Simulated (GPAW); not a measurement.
# Zr L₃-edge XANES of ZrGa3 (I4/mmm)

Aim: the near-edge shape at the Zr L₃ edge of ZrGa3 (I4/mmm), and what the core hole does to it.

Method: X-ray absorption from dipole matrix elements to empty bands, plane-wave PAW LDA, in GPAW 26.7.0.

The database entry behind the starting cell is an old determination (1942), so it need not match the best structure at ambient conditions.

**1. Starting point**

The structure is tetragonal, space group I4/mmm (No. 139). The conventional cell has a = 3.971 Å, b = 3.971 Å, c = 8.729 Å, α = 90.00°, β = 90.00°, γ = 90.00°. Zr has 12 Ga at 2.81 to 2.95 Å nearest. Nearest to Ga lie 8 Ga at 2.81 to 2.95 Å and 4 Zr at 2.95 Å. Nearest to Ga lie 4 Zr at 2.81 Å and 8 Ga at 2.95 Å. Farther neighbours are not listed.

**2. The field without a hole**

A plain self-consistent run shows whether there is a gap, which decides the set-up of the core-hole run.

Contents of scf.py:

```python
import numpy as np
from ase import Atoms
from ase.parallel import parprint, paropen
from gpaw import GPAW, PW, FermiDirac, Mixer, MixerDif, setup_paths
from gpaw.test import gen
setup_paths.insert(0, '.')
gen('Zr', name='nch2p', xcname='LDA', corehole=(2, 1, 0), write_xml=True)
from gpaw.mpi import world
world.barrier()

atoms = Atoms('ZrGa3',
    cell=[[-1.9855, 1.9855, 4.3645],
     [1.9855, -1.9855, 4.3645],
     [1.9855, 1.9855, -4.3645]],
    scaled_positions=[[0, 0, 0],
     [0.25, 0.75, 0.5],
     [0.75, 0.25, 0.5],
     [0.5, 0.5, 0]],
    pbc=True)
atoms.calc = calc = GPAW(legacy_gpaw=True, mode=PW(430, force_complex_dtype=True), xc='LDA', setups={0: 'nch2p'},
    kpts={'size': (9, 9, 9), 'gamma': True}, occupations=FermiDirac(0.05),
    charge=0, mixer=Mixer(0.1, 5, 50), maxiter=150,
    convergence={'density': 0.0001, 'eigenstates': 1e-6}, txt='scf.txt')
energy = atoms.get_potential_energy() + calc.get_reference_energy()
ef = calc.get_fermi_level()
out = dict(energy=energy, fermi=ef, forces=atoms.get_forces().tolist())
parprint(f'all-electron energy {energy:.4f} eV, Fermi level {ef:.4f} eV')
ev = np.array([[calc.get_eigenvalues(k, s) for k in range(len(calc.get_ibz_k_points()))] for s in range(calc.get_number_of_spins())])
out['homo'], out['lumo'], out['counts'] = ev[ev < ef].max(), ev[ev > ef].min(), sorted(set((ev < ef).sum((0, 2)).tolist()))
out['filled'] = (ev[:, 0] < ef).sum(1).tolist()
import json
with paropen('out.json', 'w') as f:
    json.dump(out, f)
```

Launch:

```console
OMP_NUM_THREADS=1 mpirun -n 4 gpaw python scf.py
```

Numbers of over 12 decimals in the logs are rounded to 6 here.

What it wrote:

```text
Input parameters:
  convergence: {density: 0.0001,
                eigenstates: 1e-06}
  kpts: {gamma: True,
         size: (9, 9, 9)}
  maxiter: 150
  mixer: {backend: pulay,
          beta: 0.1,
          method: separate,
          nmaxold: 5,
          weight: 50}
  mode: {ecut: 430.0,
         force_complex_dtype: True,
         name: pw}
  occupations: {fixmagmom: False,
                name: fermi-dirac,
                width: 0.05}
  setups: {0: nch2p}

Initialize ...

[... PAW data sets ...]

Reference energy: -256210.731004  # eV

Spin-paired calculation

[... convergence settings ...]
Symmetries present (total): 16
  [... symmetry matrices ...]

729 k-points: 9 x 9 x 9 Monkhorst-Pack grid
75 k-points in the irreducible part of the Brillouin zone
       k-points in crystal coordinates                weights
   0:     0.00000000    0.00000000    0.00000000          1/729
   1:     0.11111111   -0.11111111    0.00000000          4/729
   2:     0.11111111   -0.11111111    0.11111111          4/729
   3:     0.11111111    0.00000000    0.00000000          8/729
   4:     0.11111111    0.11111111   -0.11111111          2/729
   5:     0.22222222   -0.22222222    0.00000000          4/729
   6:     0.22222222   -0.22222222    0.11111111          8/729
   7:     0.22222222   -0.22222222    0.22222222          4/729
   8:     0.22222222   -0.11111111    0.00000000         16/729
   9:     0.22222222   -0.11111111    0.11111111          8/729
          ...
  74:     0.44444444    0.44444444    0.44444444          8/729

Wave functions: Plane wave expansion
  Cutoff energy: 430.000 eV
  Number of coefficients (min, max): 1371, 1410
  Pulay-stress correction: 0.000000 eV/Ang^3 (de/decut=0.000000)
  Using FFTW library
  Wavefunction extrapolation:
    Improved wavefunction reuse through dual PAW basis

Occupation numbers: Fermi-Dirac:
  width: 0.0500  # eV

Eigensolver
   Davidson(niter=2)

Densities:
  Coarse grid: 25*25*25 grid
  Fine grid: 50*50*50 grid
  Total Charge: 0.000000

Density mixing:
  Method: separate
  Backend: pulay
  Linear mixing parameter: 0.1
  old densities: 5
  Width of damping distribution: 1.1
  Damping of long wavelength oscillations: 50

[... Hamiltonian set-up ...]
Number of atoms: 4
Number of atomic orbitals: 25
Number of bands in calculation: 17
Number of valence electrons: 21
Bands to converge: occupied

... initialized

Initializing position-dependent things.

Density initialized from atomic densities
Creating initial wave functions:
  17 bands from LCAO basis set

       Ga
         Ga

            Ga

       Zr

Atomic positions and initial magnetic moments

Positions:
   0 Zr     0.000000    0.000000    0.000000    ( 0.0000,  0.0000,  0.0000)
   1 Ga     1.985500    0.000000    2.182250    ( 0.0000,  0.0000,  0.0000)
   2 Ga     0.000000    1.985500    2.182250    ( 0.0000,  0.0000,  0.0000)
   3 Ga     0.000000    0.000000    4.364500    ( 0.0000,  0.0000,  0.0000)

Unit cell:
           periodic     x           y           z      points  spacing
  1. axis:    yes   -1.985500    1.985500    4.364500    25     0.1446
  2. axis:    yes    1.985500   -1.985500    4.364500    25     0.1446
  3. axis:    yes    1.985500    1.985500   -4.364500    25     0.1123

  Lengths:   5.189728   5.189728   5.189728
  Angles:  135.012501 135.012501  65.510776

Effective grid spacing dv^(1/3) = 0.1639

iter:   1   -21.193598
iter:   2   -21.163783   -1.24  -1.12
iter:   3   -21.043410   -1.66  -1.17
iter:   4   -21.043765   -2.71  -1.82
iter:   5   -21.040235c  -2.73  -1.91
iter:   6   -21.037373c  -3.57  -2.43
iter:   7   -21.036459c  -3.51  -2.46
iter:   8   -21.036808c  -3.62  -3.11
iter:   9   -21.036396c  -3.67  -2.81
iter:  10   -21.036282c  -5.20  -3.37
iter:  11   -21.036279c  -5.74  -3.80
iter:  12   -21.036282c  -6.15c -3.90
iter:  13   -21.036279c  -6.66c -4.18c

Converged after 13 iterations.

Dipole moment: (0.000000, 0.000000, -0.000000) |e|*Ang

Energy contributions relative to reference atoms: (reference = -256210.731004)

Kinetic:        +41.551292
Potential:      -34.159102
External:        +0.000000
XC:             -28.755102
Entropy (-ST):   -0.008678
Local:           +0.330973
SIC:             +0.000000
--------------------------
Free energy:    -21.040618
Extrapolated:   -21.036279

Showing only first 2 kpts
 Kpt  Band  Eigenvalues  Occupancy
  0     8      6.51900    2.00000
  0     9      6.51900    2.00000
  0    10      7.47549    1.99999
  0    11      9.74262    0.00000

  1     8      6.25549    2.00000
  1     9      7.06321    2.00000
  1    10      7.90988    1.93010
  1    11      9.20980    0.00000

Fermi level: 8.07580

No gap
No difference between direct/indirect transitions

Forces in eV/Ang:
  0 Zr   -0.00000    0.00000    0.00000
  1 Ga    0.00000   -0.00000    0.00000
  2 Ga    0.00000    0.00000    0.00000
  3 Ga    0.00000   -0.00000    0.00000
Scalar-relativistic atomic LDA calculation for Zr (Zirconium, Z=40)
Core hole in 2p state (2p occupation: 6.0)
750 radial gridpoints.
|------------------------------------------------|
|------------------------------------------------|
[... the atom generator's iteration count ...]

Energy contributions:
-------------------------
Kinetic:    +3692.184684
XC:          -109.895672
Potential:  -7175.878938
-------------------------
Total:      -3593.589926

state      eigenvalue         ekin         rmax
-----------------------------------------------
1s^2.0 :  -653.661707   829.420089        0.024
2s^2.0 :   -90.610504   166.395580        0.137
2p^6.0 :   -80.908895   160.899875        0.109
3s^2.0 :   -14.826304    42.796876        0.409
3p^6.0 :   -11.658983    39.519476        0.402
3d^10.0:    -6.429220    34.321747        0.347
4s^2.0 :    -2.002506     9.091316        1.075
4p^6.0 :    -1.194731     7.176022        1.177
4d^2.0 :    -0.137296     2.906499        1.609
5s^2.0 :    -0.168580     1.087128        3.117
5p^0.0 :    -0.056877     0.560356        4.132
-----------------------------------------------
(units: Bohr and Hartree)

Generating PAW setup
Kinetic energy of the core from tauc = 3686.888234
Cutoffs:
rc(s)=2.500
rc(p)=2.520
rc(d)=2.350
rc(vbar)=2.400
rc(comp)=2.370
rc(nct)=2.520

Kinetic energy of the core states: 3622.958664
Charge: 0.0
Core electrons: 28.0
Valence electrons: 12.0
Pseudo-core charge: 0.001348
Shape function alpha=1.780
Pseudo-electron charge 7.301481
state    eigenvalue         norm
--------------------------------
4s(2) :    -2.002506     0.557300
5s(2) :    -0.168580     0.971584
4p(6) :    -1.194731     0.435762
5p(0) :    -0.056877     0.975807
4d(2) :    -0.137296     0.813898
*d    :     0.862704
--------------------------------

Diagonalizing with gridspacing h=0.050

state   all-electron     PAW
-------------------------------
4s:      -2.002506    -2.003001
4p:      -1.194731    -1.195441
4d:      -0.137296    -0.137746
*f:                    0.063130
-------------------------------
all-electron energy -256231.7673 eV, Fermi level 8.0758 eV
```

The job ended after 11 s (4 MPI ranks of Intel Xeon Platinum 8375C at 2.90GHz (Ice Lake), shared host; peak memory 0.2 GiB).

The mesh shows no gap, so the system is treated as a metal and the core electron is put at the Fermi level (neutral cell).

**3. Spectrum without a core hole, Zr atom 1**

This cheap baseline ignores the attraction of the hole: it shows the absorber's empty states as they are in the ground state. The data set with a hole of occupation 0 only carries the core orbital.

The absorber has 4 Ga at 2.81 Å and 8 Ga at 2.95 Å (distorted cuboctahedral, site symmetry 4/mmm).

Contents of xas.py:

```python
import numpy as np
from ase import Atoms
from ase.parallel import parprint, paropen
from gpaw import GPAW, PW, FermiDirac, Mixer, MixerDif, setup_paths
from gpaw.test import gen
setup_paths.insert(0, '.')
gen('Zr', name='nch2p', xcname='LDA', corehole=(2, 1, 0), write_xml=True)
from gpaw.mpi import world
world.barrier()

atoms = Atoms('ZrGa3',
    cell=[[-1.9855, 1.9855, 4.3645],
     [1.9855, -1.9855, 4.3645],
     [1.9855, 1.9855, -4.3645]],
    scaled_positions=[[0, 0, 0],
     [0.25, 0.75, 0.5],
     [0.75, 0.25, 0.5],
     [0.5, 0.5, 0]],
    pbc=True)
atoms.calc = calc = GPAW(legacy_gpaw=True, mode=PW(430, force_complex_dtype=True), xc='LDA', setups={0: 'nch2p'},
    kpts={'size': (12, 12, 12), 'gamma': True}, occupations=FermiDirac(0.1),
    charge=0, mixer=Mixer(0.1, 5, 50), maxiter=150,
    convergence={'density': 0.0001, 'eigenstates': 1e-6}, txt='scf.txt')
energy = atoms.get_potential_energy() + calc.get_reference_energy()
ef = calc.get_fermi_level()
out = dict(energy=energy, fermi=ef, forces=atoms.get_forces().tolist())
parprint(f'all-electron energy {energy:.4f} eV, Fermi level {ef:.4f} eV')
ev = np.array([[calc.get_eigenvalues(k, s) for k in range(len(calc.get_ibz_k_points()))] for s in range(calc.get_number_of_spins())])
out['homo'], out['lumo'], out['counts'] = ev[ev < ef].max(), ev[ev > ef].min(), sorted(set((ev < ef).sum((0, 2)).tolist()))
out['filled'] = (ev[:, 0] < ef).sum(1).tolist()

from ase.units import Ha
from gpaw.xas import dipole_matrix_elements
nb = int(calc.get_number_of_electrons() / 2) + 49
top, nb = nb, nb + 8 + nb // 12
nscf = calc.fixed_density(kpts={'size': (6, 6, 6), 'gamma': True}, nbands=nb,
    convergence={'bands': top, 'eigenstates': 5e-3}, maxiter=60, txt='nscf.txt')
cell = atoms.cell.array
ops = [cell.T @ U.T @ np.linalg.inv(cell.T) for U in nscf.wfs.kd.symmetry.op_scc]
E = np.arange(-25, 34, 0.1)
fwhm = np.interp(E, [4, 25], [1.57, 3.5])
Y, X, zero, highest = 0, 0, 1e9, 1e9
for spin in range(nscf.get_number_of_spins()):
    wfs = nscf.wfs
    mine = wfs.bd.get_slice()  # this rank's bands
    A = dipole_matrix_elements(wfs.setups[0])
    eps = np.zeros((wfs.kd.nibzkpts, nb))
    d = np.zeros((3, A.shape[1], wfs.kd.nibzkpts, nb), complex)
    for kpt in wfs.kpt_u:
        if kpt.s == spin and 0 in kpt.P_ani:
            eps[kpt.k, mine] = kpt.eps_n * Ha
            d[:, :, kpt.k, mine] = (kpt.weight * wfs.nspins / 2) ** 0.5 * np.inner(A, kpt.P_ani[0])
    world.sum(eps)
    world.sum(d)
    T = np.einsum('amkn,bmkn->abkn', d, d.conj()).real
    T = sum(np.einsum('ai,ijkn,bj->abkn', R, T, R) for R in ops) / len(ops)
    empty = eps > ef
    zero, highest = min(zero, eps[empty].min()), min(highest, eps[:, top - 1].min())
    lines = [(eps, T, empty)] if spin == 0 else lines + [(eps, T, empty)]
for eps, T, empty in lines:
    f = np.einsum('aakn->akn', T).reshape(3, -1)
    x = eps.ravel() - zero
    w = np.interp(x, E, fwhm) / 2.35482
    g = np.exp(-0.5 * ((E[:, None] - x) / w) ** 2) / (w * (2 * np.pi) ** 0.5)
    Y = Y + (f * empty.ravel()) @ g.T
    X = X + (f * ~empty.ravel()) @ g.T
out.update(E=E.round(2).tolist(), xas=Y.tolist(), xes=X.tolist(), zero=zero, valid=highest - zero, nk=len(eps), nb=nb)
for i in range(0, len(E), 10):
    parprint(f'{E[i]:7.2f}', *(f'{v:10.3e}' for v in Y[:, i]))
import json
with paropen('out.json', 'w') as f:
    json.dump(out, f)
```

Launch:

```console
OMP_NUM_THREADS=1 mpirun -n 4 gpaw python xas.py
```

What it wrote:

```text
Input parameters:
  convergence: {density: 0.0001,
                eigenstates: 1e-06}
  kpts: {gamma: True,
         size: (12, 12, 12)}
  maxiter: 150
  mixer: {backend: pulay,
          beta: 0.1,
          method: separate,
          nmaxold: 5,
          weight: 50}
  mode: {ecut: 430.0,
         force_complex_dtype: True,
         name: pw}
  occupations: {fixmagmom: False,
                name: fermi-dirac,
[...]
*d    :     0.862704
--------------------------------

Diagonalizing with gridspacing h=0.050

state   all-electron     PAW
-------------------------------
4s:      -2.002506    -2.003001
4p:      -1.194731    -1.195441
4d:      -0.137296    -0.137746
*f:                    0.063130
-------------------------------
all-electron energy -256231.7641 eV, Fermi level 8.1026 eV
[...]
32.00  1.708e-05  1.708e-05  1.850e-05
  33.00  1.543e-05  1.543e-05  1.746e-05
[key lines of the parts left out:]
Converged after 13 iterations.
Dipole moment: (0.000000, 0.000000, -0.000000) |e|*Ang
Free energy:    -21.056791
Fermi level: 8.10258
```

It took 24 s on 4 MPI ranks; peak memory 0.26 GiB.

The Zr L₃ spectrum, Zr atom 1, no core hole (energy from the lowest empty level; intensity scaled to a mean of 1 over the first 20 eV; polarised curves are means over the symmetry-equivalent atoms):

| E (eV) | isotropic | ε ⊥ c | ε ∥ c |
| --- | --- | --- | --- |
| -2.0 | 0.00 | 0.00 | 0.00 |
| -1.4 | 0.02 | 0.02 | 0.02 |
| -0.8 | 0.11 | 0.10 | 0.12 |
| -0.2 | 0.35 | 0.33 | 0.39 |
| 0.4 | 0.68 | 0.64 | 0.76 |
| 1.0 | 1.07 | 1.04 | 1.11 |
| 1.6 | 1.68 | 1.75 | 1.55 |
| 2.2 | 2.33 | 2.50 | 2.00 |
| 2.8 | 2.45 | 2.59 | 2.16 |
| 3.4 | 2.09 | 2.10 | 2.08 |
| 4.0 | 1.85 | 1.74 | 2.08 |
| 4.6 | 1.75 | 1.61 | 2.01 |
| 5.2 | 1.63 | 1.56 | 1.77 |
| 5.8 | 1.48 | 1.46 | 1.51 |
| 6.4 | 1.30 | 1.30 | 1.31 |
| 7.0 | 1.18 | 1.19 | 1.17 |
| 7.6 | 1.10 | 1.12 | 1.06 |
| 8.2 | 1.01 | 1.03 | 0.95 |
| 8.8 | 0.89 | 0.91 | 0.84 |
| 9.4 | 0.77 | 0.78 | 0.75 |
| 10.0 | 0.66 | 0.65 | 0.66 |
| 10.6 | 0.57 | 0.56 | 0.58 |
| 11.2 | 0.51 | 0.51 | 0.52 |
| 11.8 | 0.49 | 0.50 | 0.48 |
| 12.4 | 0.52 | 0.54 | 0.50 |
| 13.0 | 0.59 | 0.61 | 0.56 |
| 13.6 | 0.65 | 0.67 | 0.62 |
| 14.2 | 0.67 | 0.68 | 0.66 |
| 14.8 | 0.66 | 0.66 | 0.66 |
| 15.4 | 0.63 | 0.63 | 0.63 |
| 16.0 | 0.60 | 0.60 | 0.60 |
| 16.6 | 0.58 | 0.58 | 0.57 |
| 17.2 | 0.56 | 0.56 | 0.55 |
| 17.8 | 0.54 | 0.54 | 0.54 |
| 18.4 | 0.53 | 0.53 | 0.52 |
| 19.0 | 0.51 | 0.51 | 0.51 |
| 19.6 | 0.50 | 0.50 | 0.49 |
| 20.2 | 0.49 | 0.49 | 0.49 |
| 20.8 | 0.48 | 0.48 | 0.49 |
| 21.4 | 0.46 | 0.46 | 0.47 |
| 22.0 | 0.44 | 0.43 | 0.45 |
| 22.6 | 0.40 | 0.39 | 0.41 |
| 23.2 | 0.36 | 0.36 | 0.38 |
| 23.8 | 0.34 | 0.33 | 0.36 |
| 24.4 | 0.33 | 0.33 | 0.35 |
| 25.0 | 0.35 | 0.34 | 0.37 |
| 25.6 | 0.38 | 0.36 | 0.40 |
| 26.2 | 0.42 | 0.41 | 0.46 |
| 26.8 | 0.48 | 0.47 | 0.52 |
| 27.4 | 0.55 | 0.54 | 0.58 |
| 28.0 | 0.63 | 0.62 | 0.65 |
| 28.6 | 0.70 | 0.70 | 0.71 |
| 29.2 | 0.77 | 0.77 | 0.77 |
| 29.8 | 0.83 | 0.83 | 0.82 |
| 30.4 | 0.87 | 0.87 | 0.87 |

Main maxima below 30 eV (height): 2.6 eV (2.49) and 14.2 eV (0.67). At an L edge the dipole rule selects empty d (and weakly s) states on the absorber, and the strong line at the onset measures the empty part of its d band.

The same matrix elements for filled bands give the Zr L₃ emission of Zr atom 1 (ground-state approximation; energy from the lowest empty level, largest value 1):

| E (eV) | emission |
| --- | --- |
| -24.00 | 0.00 |
| -23.25 | 0.00 |
| -22.50 | 0.00 |
| -21.75 | 0.00 |
| -21.00 | 0.00 |
| -20.25 | 0.00 |
| -19.50 | 0.00 |
| -18.75 | 0.00 |
| -18.00 | 0.00 |
| -17.25 | 0.00 |
| -16.50 | 0.00 |
| -15.75 | 0.00 |
| -15.00 | 0.00 |
| -14.25 | 0.00 |
| -13.50 | 0.00 |
| -12.75 | 0.00 |
| -12.00 | 0.00 |
| -11.25 | 0.00 |
| -10.50 | 0.00 |
| -9.75 | 0.01 |
| -9.00 | 0.01 |
| -8.25 | 0.02 |
| -7.50 | 0.04 |
| -6.75 | 0.05 |
| -6.00 | 0.08 |
| -5.25 | 0.10 |
| -4.50 | 0.11 |
| -3.75 | 0.16 |
| -3.00 | 0.28 |
| -2.25 | 0.53 |
| -1.50 | 0.89 |
| -0.75 | 0.97 |
| 0.00 | 0.57 |
| 0.75 | 0.14 |
| 1.50 | 0.01 |
| 2.25 | 0.00 |
| 3.00 | 0.00 |

Emission maxima: -1.0 eV (1.00).

**4. Reference energy of the supercell**

The photon energy needs a difference of total energies, so the cell and mesh of the coming hole run are first run without a hole.

scf.py: that of step 2 with these lines changed.

```diff
@@ -10,13 +10,25 @@
 
-atoms = Atoms('ZrGa3',
-    cell=[[-1.9855, 1.9855, 4.3645],
-     [1.9855, -1.9855, 4.3645],
-     [1.9855, 1.9855, -4.3645]],
+atoms = Atoms('Zr4Ga12',
+    cell=[[3.971, -3.971, 0],
+     [-3.971, -3.971, 0],
+     [-3.971, 0, -8.729]],
     scaled_positions=[[0, 0, 0],
+     [0.5, 0.5, 0],
+     [0.25, 0.25, 0.5],
+     [0.75, 0.75, 0.5],
+     [0.125, 0.875, 0.75],
+     [0.625, 0.375, 0.75],
+     [0.375, 0.125, 0.25],
+     [0.875, 0.625, 0.25],
+     [0.625, 0.875, 0.75],
+     [0.125, 0.375, 0.75],
+     [0.875, 0.125, 0.25],
+     [0.375, 0.625, 0.25],
+     [0.75, 0.25, 0.5],
      [0.25, 0.75, 0.5],
-     [0.75, 0.25, 0.5],
-     [0.5, 0.5, 0]],
+     [0, 0.5, 0],
+     [0.5, 0, 0]],
     pbc=True)
 atoms.calc = calc = GPAW(legacy_gpaw=True, mode=PW(430, force_complex_dtype=True), xc='LDA', setups={0: 'nch2p'},
-    kpts={'size': (9, 9, 9), 'gamma': True}, occupations=FermiDirac(0.05),
+    kpts={'size': (3, 3, 3), 'gamma': True}, occupations=FermiDirac(0.1),
     charge=0, mixer=Mixer(0.1, 5, 50), maxiter=150,
```

Launch:

```console
OMP_NUM_THREADS=1 mpirun -n 4 gpaw python scf.py
```

What it wrote:

```text
Input parameters:
  convergence: {density: 0.0001,
                eigenstates: 1e-06}
  kpts: {gamma: True,
         size: (3, 3, 3)}
  maxiter: 150
  mixer: {backend: pulay,
          beta: 0.1,
          method: separate,
          nmaxold: 5,
          weight: 50}
  mode: {ecut: 430.0,
         force_complex_dtype: True,
         name: pw}
  occupations: {fixmagmom: False,
                name: fermi-dirac,
[...]
<dir> UserWarning: Initial realspace grid (27,27,48) inconsistent with symmetries.
  warnings.warn(
<dir> UserWarning: Using symmetrized grid: (48,48,48).

  warnings.warn('Using symmetrized grid: ({},{},{}).\n'.format(*N_c))
<dir> UserWarning: Initial realspace grid (27,27,48) inconsistent with symmetries.
  warnings.warn(
<dir> UserWarning: Using symmetrized grid: (48,48,48).

  warnings.warn('Using symmetrized grid: ({},{},{}).\n'.format(*N_c))
all-electron energy -1024926.9232 eV, Fermi level 8.0366 eV
[key lines of the parts left out:]
Converged after 16 iterations.
Dipole moment: (-0.000000, 0.000000, -0.000000) |e|*Ang
Free energy:    -84.123976
Fermi level: 8.03660
```

Run time: 30 s. Hardware: 4 MPI ranks; peak memory 0.32 GiB.

Reference energy: -1024926.923 eV with the cores included.

(Continued in part 2 of 3.)

[Banner, clock and machine lines of the logs are left out without a mark of their own.]

[Logs are printed without paths, hosts, clocks, repeated set-up lines and the standing remarks that a program may print on its own settings, such as how far it seeks lower states.]

[Hosts, paths, dates, database ids (printed as entryN), source tags and the programs' standing remarks are cut or masked in the printed files.]

[Lists of maxima count a maximum above −3 eV only where it reaches 4 % of the highest in the window and stands out from its surroundings by 2 % of it (1.5 % where it reaches 55 %); shoulders and weaker maxima are passed over, and of the rest the first, up to two pre-edge ones and the few strongest are named.]
